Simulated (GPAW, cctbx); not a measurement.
# How far are the atoms of CdGaSe2 from free atoms?

Question: by how much does bonding change the X-ray structure factors of CdGaSe2, how firmly does DFT give the change, and what does a routine refinement make of it?

The start was made by putting kin elements into a known structure type; the compound need not exist, or be stable, in this form. All numbers below are calculated.

## Step 1: Relax the structure

The density hangs on the geometry, so cell and atoms are relaxed first, with the symmetry held. The cutoff is set higher than for the density because stress converges slowly with plane waves.

Settings: GPAW 26.7.0, PBE, 570 eV, 4×4×3 k-points (along the axes of the calculation cell), Fermi–Dirac width 0.05 eV, BFGS to 0.03 eV/Å.

```text
cell
1.0
     4.127000000    0.000000000    0.000000000
     0.000000000    4.127000000    0.000000000
     0.000000000    0.000000000    6.119000000
Cd Se Ga
1 2 1
Direct
0.000000000 0.000000000 0.000000000
0.500000000 0.000000000 0.275200000
0.000000000 0.500000000 0.724800000
0.500000000 0.500000000 0.500000000
```

```console
$ OMP_NUM_THREADS=1 mpirun -n 4 gpaw python run.py > gpaw.log
```

```text
BFGS:    0      -12.418580        1.078299
BFGS:    1      -12.457939        0.984749
BFGS:    2      -12.656980        0.167645
BFGS:    3      -12.661918        0.249731
...
BFGS:   11      -12.701537        0.157121
BFGS:   12      -12.708010        0.097955
BFGS:   13      -12.709991        0.028010
cell  4.4748 4.4748 5.7552  90.00 90.00 90.00
volume 115.243 A^3, largest force 0.002 eV/A, largest stress 0.16 GPa
```

After 13 steps the volume has changed by +10.6 % and the energy by -0.291 eV; the largest stress left is 0.16 GPa. It took 41 s on 4 cores of AMD EPYC 9R14 (Zen 4) (shared host), peak memory 1.1 GiB.

Relaxed structure: P-4m2 (no. 115), a = 4.4748 Å, b = 4.4748 Å, c = 5.7552 Å, α = 90.00°, β = 90.00°, γ = 90.00°.

| atom | mult. | x | y | z |
| --- | --- | --- | --- | --- |
| Cd1 | 1 | 0 | 0 | 0 |
| Se1 | 2 | 1/2 | 0 | 0.2678 |
| Ga1 | 1 | 1/2 | 1/2 | 1/2 |

## Step 2: Density and charge transfer

X-rays see the whole electron density, so the PAW density is rebuilt with its core regions. Subtracting spherical free atoms from the same code cancels the cores and leaves the deformation density Δρ, the part due to bonding.

Settings: PBE, 450 eV, 4×4×4 k-points, Fermi–Dirac width 0.05 eV; primitive cell of 4 atoms.

```console
$ OMP_NUM_THREADS=1 mpirun -n 4 gpaw python run.py > gpaw.log
```

```text
|iter:   1|       0s |  -13.188021 | -0.66 |       |
|iter:   2|       0s |  -13.067114 | -2.39 | -1.13 |
|iter:   3|       0s |  -12.665150 | -1.46 | -1.17 |
...
|iter:   7|       1s |  -12.664779c| -6.01 | -3.27 |
|iter:   8|       2s |  -12.664782c| -7.08 | -3.71 |
|iter:   9|       2s |  -12.664783c| -7.95c| -4.50c|
```

```text
grid (48, 48, 60)  electrons 147.000  moved by bonding 0.749 e
deformation density beyond 0.5 A of the nuclei: max 0.108, min -0.068 e/A^3
atom        x       y       z   Voronoi charge  moment
Cd1    0.0000  0.0000  0.0000      0.333       0.00
Se2    0.5000  0.0000  0.2678     -0.227       0.00
Se3    0.0000  0.5000  0.7322     -0.227       0.00
Ga4    0.5000  0.5000  0.5000      0.121       0.00
mean inner potential of superposed free atoms 12.672 V
total magnetic moment 0.000 muB
```

Deformation density in a plane through the shortest contact of the Se atom at the origin, in 0.01 e/Å³ (clipped at ±99); x from -1.6 to 4.2 Å, y from 2.4 down to -2.4 Å:

```text
  .   .   .  -3  -2  -1  -1  -1  -1  -1   0   0   0   0   0   0
 -1   .  -1  -3  -2  -1  -1  -1  -1  -1  -1   0   0   0   0   0
 -3  -3  -1   2   2   1   0   0  -1  -1  -1  -1   0   0   0   0
  0   2   6   7   5   2   1   0  -1  -2  -2  -1   0   0   0   0
  1   3   6   7   5   3   3   2   1  -2  -3  -3  -2  -1  -1  -1
  0   1   0  -2   .   0   5   6   3  -2  -1   .  -3  -3  -2  -1
  0  -1  -4   .   .   .   3   8   5  -2   .   .   .  -3  -2  -1
  0   0  -1  -1   .  -3   0   5   4  -1  -2   .  -3  -2  -1  -1
  0   1   2   2  -1  -3  -1   2   2  -1  -2  -2   1   3   3   1
  0   0   1   2   1  -1   0   0   0   0   0   3   7   8   5   3
  0   0   0   1   0   0   0   0   0   0   1   3   5   5   3   3
 -1   0   0   0   0   0   0   0   0   0   0   0  -2  -2   .  -1
 -1  -1   0   0   0   0   0   0   0   0   0  -1  -4   .   .   .
```

Atoms in or within 0.15 Å of the plane: Se (3.8, -2.3), Se (0.0, 0.0), Ga (2.6, 0.0), Ga (-1.2, 2.3) Å. Dots mark points within about 0.45 Å of a nucleus; large values next to them are atomic features.

Se gains most (-0.23 e) and Cd loses most (+0.33 e), as electronegativity suggests. Such charges fall far short of formal ones, since overlapping free atoms already put density on their neighbours. Along the shortest contact from the Se atom at the map's origin, Se–Ga at 2.61 Å, Δρ is +0.07 e/Å³ at the midpoint and highest, +0.08, 1.10 Å from Se (points within 0.5 Å of a nucleus left out): a modest build-up. At the midpoints of other shortest contacts it is +0.05 (Cd–Se, 2.72 Å) e/Å³. Point values carry grid noise of about 0.01 e/Å³. The run needed 9 iterations, 7.5 s.

## Step 3: From the density to structure factors

The Fourier components of Δρ, added to those of the free atoms, give the static X-ray structure factors; the Mott–Bethe relation turns them into the Fourier components V of the potential that fast electrons feel.

```text
static structure factors of the conventional cell: F in electrons, V (Mott-Bethe) in volts
   h  k  l      d  |F| table  |F| free   |F| DFT   change   |V| free  |V| DFT  change %
   0  0  1  5.7552     9.174     9.220     9.070   -0.150     0.256    0.454     77.1
   1  0  0  4.4748    15.910    15.933    15.807   -0.125     0.850    0.950     11.8
   1  0  1  3.5326    91.024    91.064    91.205    0.140     6.407    6.332     -1.2
   1  1  0  3.1642    10.306    10.285    10.000   -0.285     0.285    0.398     39.9
   0  0  2  2.8776    11.600    11.543    11.376   -0.168     0.378    0.434     14.6
   1  1  1  2.7727    20.672    20.648    20.633   -0.015     1.204    1.208      0.4
   1  0  2  2.4203    18.209    18.204    18.211    0.007     1.056    1.053     -0.2
   2  0  0  2.2374   113.652   113.559   113.513   -0.046     6.658    6.667      0.1
   1  1  2  2.1289   110.443   110.321   110.201   -0.120     6.307    6.328      0.3
   2  0  1  2.0854     7.389     7.408     7.427    0.019     0.347    0.344     -0.9
   2  1  0  2.0012    12.818    12.847    12.836   -0.011     0.662    0.663      0.3
   0  0  3  1.9184    28.781    28.812    28.843    0.031     1.547    1.542     -0.3
   2  1  1  1.8902    75.620    75.482    75.337   -0.145     4.048    4.069      0.5
   2  0  2  1.7663     9.703     9.591     9.744    0.154     0.385    0.368     -4.4
```

The largest X-ray change is -0.28 e on 110, 2.8 % of |F|. For electrons V goes as (Z − F)/g², so a change of F counts against Z − F, which is small at low angle and wherever the atoms' terms cancel: |V| of 001 moves by +77.1 % (0.26 to 0.45 V) against -1.6 % in |F|. The last three rows still change by up to 0.15 e; the table stops while the angles are still low. The tabulated Hartree–Fock atoms differ from the free DFT atoms by up to 0.14 e, so the choice of reference atom matters too.

## Step 4: How cheap can the run be?

Cutoff and k-mesh: one is changed at a time, to find what the result needs.

| run | ΔF 110 (e) | ΔF 002 (e) | ΔF 001 (e) | q(Se) (e) | moved (e) | time |
| --- | --- | --- | --- | --- | --- | --- |
| 450 eV 4×4×4 | -0.285 | -0.168 | -0.150 | -0.227 | 0.749 | 7.5 s |
| 250 eV 4×4×4 | -0.289 | -0.172 | -0.151 | -0.228 | 0.771 | 5.2 s |
| 350 eV 4×4×4 | -0.287 | -0.170 | -0.150 | -0.226 | 0.751 | 5.7 s |
| 750 eV 4×4×4 | -0.285 | -0.167 | -0.150 | -0.226 | 0.751 | 11 s |
| 450 eV 2×2×2 | -0.321 | -0.162 | -0.155 | -0.247 | 0.804 | 5.8 s |
| 450 eV 3×3×2 | -0.284 | -0.180 | -0.158 | -0.231 | 0.768 | 5.8 s |

Within 0.01 e of the base on all three: 250 eV 4×4×4, 350 eV 4×4×4 and 750 eV 4×4×4. The largest error, 0.036 e, comes with 450 eV 2×2×2. Times are from shared hosts.

## Step 5: Refining ordinary atoms against data with bonding

Routine crystallography fits spherical atoms. To see the bias, intensities are simulated from tabulated atoms plus the DFT change ΔF, so that bonding alone can misfit (7508 reflections of the full sphere, merged to the counts below, to 0.4 Å, 1.5 % proportional noise plus counting noise, assumed isotropic U as listed, Δρ smeared by the mean U) and refined with cctbx over different ranges.

```
                    range  data      R1  GooF  U Cd1 (true 0.0079)  U Se1 (true 0.009)  U Ga1 (true 0.0093)  largest shift (Å)  Δρ max, min (e/Å³)
                 all data  1073  0.0062  0.94               0.0079              0.0090               0.0093             0.0000         0.30, -0.22
 low resolution, d > 0.84   134  0.0043  1.06               0.0079              0.0091               0.0093             0.0001         0.15, -0.09
     high order, d < 0.75   890  0.0073  0.93               0.0079              0.0090               0.0093             0.0000         0.26, -0.19
occupancies free, d > 0.7   223  0.0042  0.99               0.0080              0.0089               0.0093             0.0001         0.13, -0.12
```

With all data GooF is 0.94, so at this noise the bonding hardly shows; the top residual peak lies 2.30 Å from Cd and 2.36 Å from Se. No U is off by more than 3 s.u. at low resolution. With Cd1 held at 1 and the scale free, the other occupancies refine to Se1 0.996(0.001) and Ga1 0.998(0.001), on sites that are all full: they absorb part of the misfit, and only ratios to the fixed site mean anything.

## Step 6: Answer

Bonding moves 0.75 e in the primitive cell of CdGaSe2 and changes the structure factors of the conventional cell in the table above by at most 0.28 e (110, 2.8 %). The shortest bond, Se–Ga, has Δρ = +0.07 e/Å³ at its midpoint. Within 0.01 e of the base on all three: 250 eV 4×4×4, 350 eV 4×4×4 and 750 eV 4×4×4. The largest error, 0.036 e, comes with 450 eV 2×2×2. With all data GooF is 0.94, so at this noise the bonding hardly shows. Limits: static density, frozen cores, no spin–orbit coupling.

[Outputs are excerpts: Python notices, other lines and further rows are left out; steps that failed or that the build refused (PBEsol, TPSS) are not shown.]

[Logs are printed without paths, hosts, clocks, repeated set-up lines and the standing remarks that a program may print on its own settings, such as how far it seeks lower states.]
